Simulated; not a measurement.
# O on Pb(110): change of the work function, part 3 of 3

How does O on the longbridge site change the work function of Pb(110) as the layer fills?

Plane-wave DFT, PBE, built-in PAW (the session's first sound run).

So far, work function, upper face (eV): step 2 (the clean slab) 3.70; step 3 (46 atoms, coverage 0.111 ML, cell 3x3) 3.64; step 4 (21 atoms, coverage 0.25 ML, cell 2x2) 3.61; step 5 (22 atoms, coverage 0.5 ML, cell 2x2) 3.53; step 6 (6 atoms, coverage 1 ML, cell 1x1) 3.55.

### Step 7. Work function against coverage

This step: plane-wave DFT, PBE, built-in PAW; work function against coverage.

The runs are now put side by side.

Numbers from this step:

```
work function of the clean face     : 3.698 eV
largest change of the work function : -0.1671 eV
```

Table of work function of the covered face by coverage:

```
coverage (adsorbates/nm²)  work function of the covered face (eV)
                     0.00                                    3.70
                     0.64                                    3.64
                     1.44                                    3.61
                     2.89                                    3.53
                     5.77                                    3.55
```

The dipole per adsorbate comes from the change of the cell's dipole. Coverage, by row:

```
coverage (1/nm²)  coverage (ML)  work function (eV)  change (eV)  dipole per adsorbate, positive end outwards (debye)  mean height of the added atoms over the highest substrate atom (Å)
          0.6412         0.1111               3.642     -0.05653                                                0.191                                                             -0.1368
           1.443           0.25                3.61     -0.08811                                                0.121                                                            -0.04704
           2.886            0.5               3.531      -0.1671                                                0.123                                                            -0.01697
           5.772              1               3.547      -0.1511                                                0.115                                                             -0.3642
```

### Step 8. The 0.25 ML cell at another level of theory, functional revpbe

This step: plane-wave DFT, revPBE, built-in PAW.

System of this step: Pb20O (O/Pb(110)). The cell holds 21 atoms: 20 Pb and 1 O. Cell: a = 9.900 Å, b = 7.000 Å, c = 25.438 Å, α = 90.0°, β = 90.0°, γ = 90.0°. Vacuum lies along c.

The geometry is kept and the functional is revPBE.

Contents of input.yaml:

```yaml
crystal:
  lattice:
    - [9.9, 0.0, 0.0]
    - [0.0, 7.0003571338, 0.0]
    - [0.0, 0.0, 25.4378077473]
  atoms:
    - { symbol: Pb, position: [0.0, 0.0, 0.3538040734] }
    - { symbol: Pb, position: [0.25, 0.25, 0.4226028199] }
    - { symbol: Pb, position: [0.0030167804, 0.0, 0.4933294744] }
    - { symbol: Pb, position: [0.25, 0.2544879416, 0.5655561309] }
    - { symbol: Pb, position: [0.0143584143, 0.0, 0.6349216099] }
    - { symbol: Pb, position: [0.0, 0.5, 0.3538040734] }
    - { symbol: Pb, position: [0.25, 0.75, 0.4226028199] }
    - { symbol: Pb, position: [-0.0013466771, 0.5, 0.4894161313] }
    - { symbol: Pb, position: [0.25, 0.7455120584, 0.5655561309] }
    - { symbol: Pb, position: [-0.007353658, 0.5, 0.6253985094] }
    - { symbol: Pb, position: [0.5, 0.0, 0.3538040734] }
    - { symbol: Pb, position: [0.75, 0.25, 0.4226028199] }
    - { symbol: Pb, position: [0.4969832196, 0.0, 0.4933294744] }
    - { symbol: Pb, position: [0.75, 0.251550645, 0.5634961817] }
    - { symbol: Pb, position: [0.4856415857, 0.0, 0.6349216099] }
    - { symbol: Pb, position: [0.5, 0.5, 0.3538040734] }
    - { symbol: Pb, position: [0.75, 0.75, 0.4226028199] }
    - { symbol: Pb, position: [0.5013466771, 0.5, 0.4894161313] }
    - { symbol: Pb, position: [0.75, 0.748449355, 0.5634961817] }
    - { symbol: Pb, position: [0.507353658, 0.5, 0.6253985094] }
    - { symbol: O, position: [0.25, 0.0, 0.6330722748] }
kpoints:
  mp_grid: { grid: [3, 5, 1] }
hamiltonian:
  xc: revpbe
scf:
  occupations: { method: fermi_dirac, width: 0.1 }
  convergence: { dr2_threshold: 1.0e-08 }
efield:
  axis: 3
  dipole_correction: true
  ramp_position: 0.97
  ramp_width: 0.06
output:
  write_potential: true
  write_density: true
  volumetric_format: npy
```

The run is started by

```sh
$ dft run input.yaml --threads 4 --pin off --max-ram 12288MiB --backend cpu --events-out ev --progress --plain --runs-dir out
```

It took 1.7 min on 4 threads of Arm Neoverse V1, shared host; peak memory 5.8 GiB.

This step gave:

| Item | Value |
| --- | --- |
| energy at zero smearing | -238910.6291 eV |
| work function, upper face | 3.473 eV |
| work function, lower face | 3.516 eV |
| dipole along the normal | 0.01644 e·Å |
| step between the vacuum levels | -0.04294 eV |

The work function comes to 3.47 eV, -0.14 eV from the first level.

### Step 9. The 0.25 ML cell at another level of theory, functional PBEsol

This step: plane-wave DFT, PBEsol, built-in PAW.

The geometry is kept and the functional is PBEsol.

input.yaml, as its differences from that of step 8:

```diff
@@ -30,3 +30,3 @@
 hamiltonian:
-  xc: revpbe
+  xc: pbesol
 scf:
```

Elapsed: 1.7 min, on 4 threads; peak memory 5.8 GiB; 6.8 min of CPU time.

Numbers from this step:

```
energy at zero smearing        : -235654.2855 eV
work function, upper face      : 3.687 eV
work function, lower face      : 3.722 eV
dipole along the normal        : 0.01353 e·Å
step between the vacuum levels : -0.03533 eV
```

The work function comes to 3.69 eV, +0.08 eV from the first level.

### Step 10. The 0.25 ML cell at another level of theory, functional LDA

This step: plane-wave DFT, LDA, built-in PAW.

The geometry is kept and the functional is LDA.

input.yaml, as its differences from that of step 9:

```diff
@@ -30,3 +30,3 @@
 hamiltonian:
-  xc: pbesol
+  xc: lda
 scf:
```

Wall time 1.7 min (4 threads); peak memory 5.7 GiB; 6.7 min of CPU time.

The work function comes to 3.92 eV, +0.31 eV from the first level.

### Step 11. The series together

Times are for 4 threads of Arm Neoverse V1, shared host. Results by setting:

```
no.  functional  work function, upper face (eV)  dipole along the normal (e·Å)     time  memory (GiB)
  1      revpbe                           3.473                        0.01644  1.7 min           5.8
  2      pbesol                           3.687                        0.01353  1.7 min           5.8
  3         lda                           3.925                       0.009168  1.7 min           5.7
```

### Step 12. The same run with other settings

This step: plane-wave DFT, PBE, built-in PAW.

System of this step: Pb5O (O/Pb(110)). The cell holds 6 atoms: 5 Pb and 1 O. Cell: a = 4.950 Å, b = 3.500 Å, c = 25.438 Å, α = 90.0°, β = 90.0°, γ = 90.0°. Vacuum lies along c.

A run with a changed input: it repeats the earlier run at 1 ML with kpoints.mp_grid.grid from [6, 9, 1] to [2, 3, 1].

input.yaml, the sections that differ from step 10:

```yaml
crystal:
  lattice:
    - [4.95, 0.0, 0.0]
    - [0.0, 3.5001785669, 0.0]
    - [0.0, 0.0, 25.4378077473]
  atoms:
    - { symbol: Pb, position: [0.0, 0.0, 0.3538040734] }
    - { symbol: Pb, position: [0.5, 0.5, 0.4226028199] }
    - { symbol: Pb, position: [0.0, 0.0, 0.4915830427] }
    - { symbol: Pb, position: [0.5, 0.5, 0.5653156921] }
    - { symbol: Pb, position: [0.0, 0.0, 0.6265401447] }
    - { symbol: O, position: [0.5, 0.0, 0.6461959266] }
kpoints:
  mp_grid: { grid: [2, 3, 1] }
hamiltonian:
  xc: pbe
relax:
  f_tol: 0.02
  max_steps: 60
  constraints: [{ sites: [0, 1] }]
output:
  bader: true
  write_potential: true
  write_density: true
  volumetric_format: npy
# scf, efield: as in step 10
```

Run time: 30 s. Hardware: 4 threads; peak memory 0.69 GiB.

```
                      quantity  this run  earlier run  difference
work function, upper face (eV)     3.645        3.547       0.098
work function, lower face (eV)     3.978        3.769        0.21
 dipole along the normal (e·Å)   0.03181      0.02128       0.011
```

What moves beyond 0.01 in its unit (for the dipole 0.5 % and 5e-5 e·Å): dipole along the normal (+0.0105 e·Å), work function, lower face (+0.208 eV) and work function, upper face (+0.0983 eV).

The change shows in the results, which are not taken further.

### Step 13. The same run with other settings

This step: plane-wave DFT, PBE, built-in PAW, but for the change named below.

System of this step: Pb(110). The cell holds 5 atoms: 5 Pb. Cell: a = 4.950 Å, b = 3.500 Å, c = 25.000 Å, α = 90.0°, β = 90.0°, γ = 90.0°. Vacuum lies along c.

Another changed input: it repeats the earlier run at 0 ML with kpoints.mp_grid.grid from [6, 9, 1] to [9, 14, 1] and magnetization to spin_polarized: true.

input.yaml, the sections that differ from step 12:

```yaml
crystal:
  lattice:
    - [4.95, 0.0, 0.0]
    - [0.0, 3.5001785669, 0.0]
    - [0.0, 0.0, 25.0003571337]
  atoms:
    - { symbol: Pb, position: [0.0, 0.0, 0.3599948573], spin: 0.2 }
    - { symbol: Pb, position: [0.5, 0.5, 0.4299974287], spin: 0.2 }
    - { symbol: Pb, position: [0.0, 0.0, 0.5], spin: 0.2 }
    - { symbol: Pb, position: [0.5, 0.5, 0.5700025713], spin: 0.2 }
    - { symbol: Pb, position: [0.0, 0.0, 0.6400051427], spin: 0.2 }
kpoints:
  mp_grid: { grid: [9, 14, 1] }
output:
  write_potential: true
  write_density: true
  volumetric_format: npy
magnetization:
  spin_polarized: true
# hamiltonian, scf, efield, relax: as in step 12
```

Run time: 2.1 min. Hardware: 4 threads; peak memory 1.4 GiB.

The steps of the relaxation:

```
step  energy less that of the first step (eV)  largest force component (eV/Å)
   1                                   0.0000                          0.3627
   2                                  -0.0334                          0.1099
   3                                  -0.0369                          0.0142
```

Forces are held to the 4 operations that the run works with; a distortion that breaks them can't arise in this run.

The atoms that moved most (Å):

```
atom     dx     dy      dz  length
 Pb4  0.000  0.000   0.126   0.126
 Pb5  0.000  0.000  -0.101   0.101
 Pb3  0.000  0.000  -0.012   0.012
```

The relaxed structure:

```xyz
5
Lattice="4.9500 0.0000 0.0000 0.0000 3.5002 0.0000 0.0000 0.0000 25.0004" Properties=species:S:1:pos:R:3
Pb    0.0000    0.0000    9.0000
Pb    2.4750    1.7501   10.7501
Pb    0.0000    0.0000   12.4886
Pb    2.4750    1.7501   14.3764
Pb    0.0000    0.0000   15.8998
```

Numbers from this step:

```
energy at zero smearing        : -59531.3207 eV
work function, upper face      : 3.707 eV
work function, lower face      : 3.664 eV
dipole along the normal        : -0.004133 e·Å
step between the vacuum levels : 0.04316 eV
```

```
                      quantity   this run  earlier run  difference
work function, upper face (eV)      3.707        3.698      0.0091
work function, lower face (eV)      3.664        3.671     -0.0072
 dipole along the normal (e·Å)  -0.004133    -0.002570     -0.0016
```

What moves beyond 0.01 in its unit (for the dipole 0.5 % and 5e-5 e·Å): dipole along the normal (-0.00156 e·Å).

### Step 14. Outcome

| Property | Result |
| --- | --- |
| work function of the clean face | 3.70 eV |
| work function at 0.11 ML | 3.64 eV |
| work function at 0.25 ML | 3.61 eV |
| work function at 0.5 ML | 3.53 eV |
| work function at 1 ML | 3.55 eV |
| dipole per adsorbate at 0.11 ML, positive end outwards | 0.19 D |

At the lowest coverage O changes the work function of Pb(110) by under 0.15 eV, within the error of so thin a slab; the largest change, -0.17 eV, comes at higher coverage. At some coverage the adsorbate ends level with or under the highest substrate atom. The slab has 5 layers, at the tabulated experimental lattice constant, one starting site was run, and quantum-size effects of a slab this thin can reach one or two tenths of an eV.

[Logs are printed without paths, hosts, clocks, repeated set-up lines and the standing remarks that a program may print on its own settings, such as how far it seeks lower states.]

[Hosts, paths, dates, database ids (printed as entryN), source tags and the programs' standing remarks are cut or masked in the printed files.]

[Maps of the electrostatic potential energy from the program leave out the sawtooth potential of an applied field or a dipole correction, so their vacuum need not be flat; planar profiles and work functions include it.]
